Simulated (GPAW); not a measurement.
Records of electronic-structure calculations.

## The basis that the transmission of a carbon nanotube (3, 3); one C replaced by B needs

The cell holds 144 atoms: 143 C and 1 B. Its edges and angles: a = 12.068 Å, b = 12.068 Å, c = 29.514 Å, α = 90.0°, β = 90.0°, γ = 90.0°. Regions: left lead, 60 atoms (60 C); channel, 24 atoms (23 C and 1 B); right lead, 60 atoms (60 C). Vacuum lies along a and b. The structure is stacked along c, and the current runs across the ab planes.

* method: GPAW LCAO, PAW setups; Landauer transmission from Green's functions with principal layers (ASE), zero bias (and 1 further level or step)
* program: GPAW 26.7.0
* settings of one run: szp(dzp) basis, PBE, grid spacing 0.2 Å, smearing width 0.1 eV, energies (-3, 3, 0.075) eV, broadening 0.0001 eV, 1×1×3 SCF mesh, 15 k-points along the leads, period 7.37854 Å, temperature 300 K, bias (0.1, 0.2, 0.5, 1, 1.5, 2) V, repeats 2
* cost: 4 runs, 48 min in all on 1 thread of Arm Neoverse V1, shared host (the runs of this entry)
* notes: The geometry was built from estimated bond lengths and not relaxed, so the numbers describe this model structure. The run had no spin polarisation, so a magnetic state, which chains and small molecules with open shells often have, wasn’t tested. The currents use the zero-bias T(E) throughout, which holds only while the bias is small against the distance to the nearest feature.
* conductance: 1.90 G₀
* transmission at the Fermi level, mean of the spins: 1.90
* thermopower: about 0 (under 1.5 μV/K)

In the szp basis the junction conducts 1.90 G₀ at 300 K, with T = 1.90 a spin at the Fermi level; the sz basis reaches that conductance within 10 %. At the Fermi level two eigenchannels carry the current (0.99 and 0.91).

[Hosts, paths, dates, database ids (printed as entryN), source tags and the programs' standing remarks are cut or masked in the printed files.]
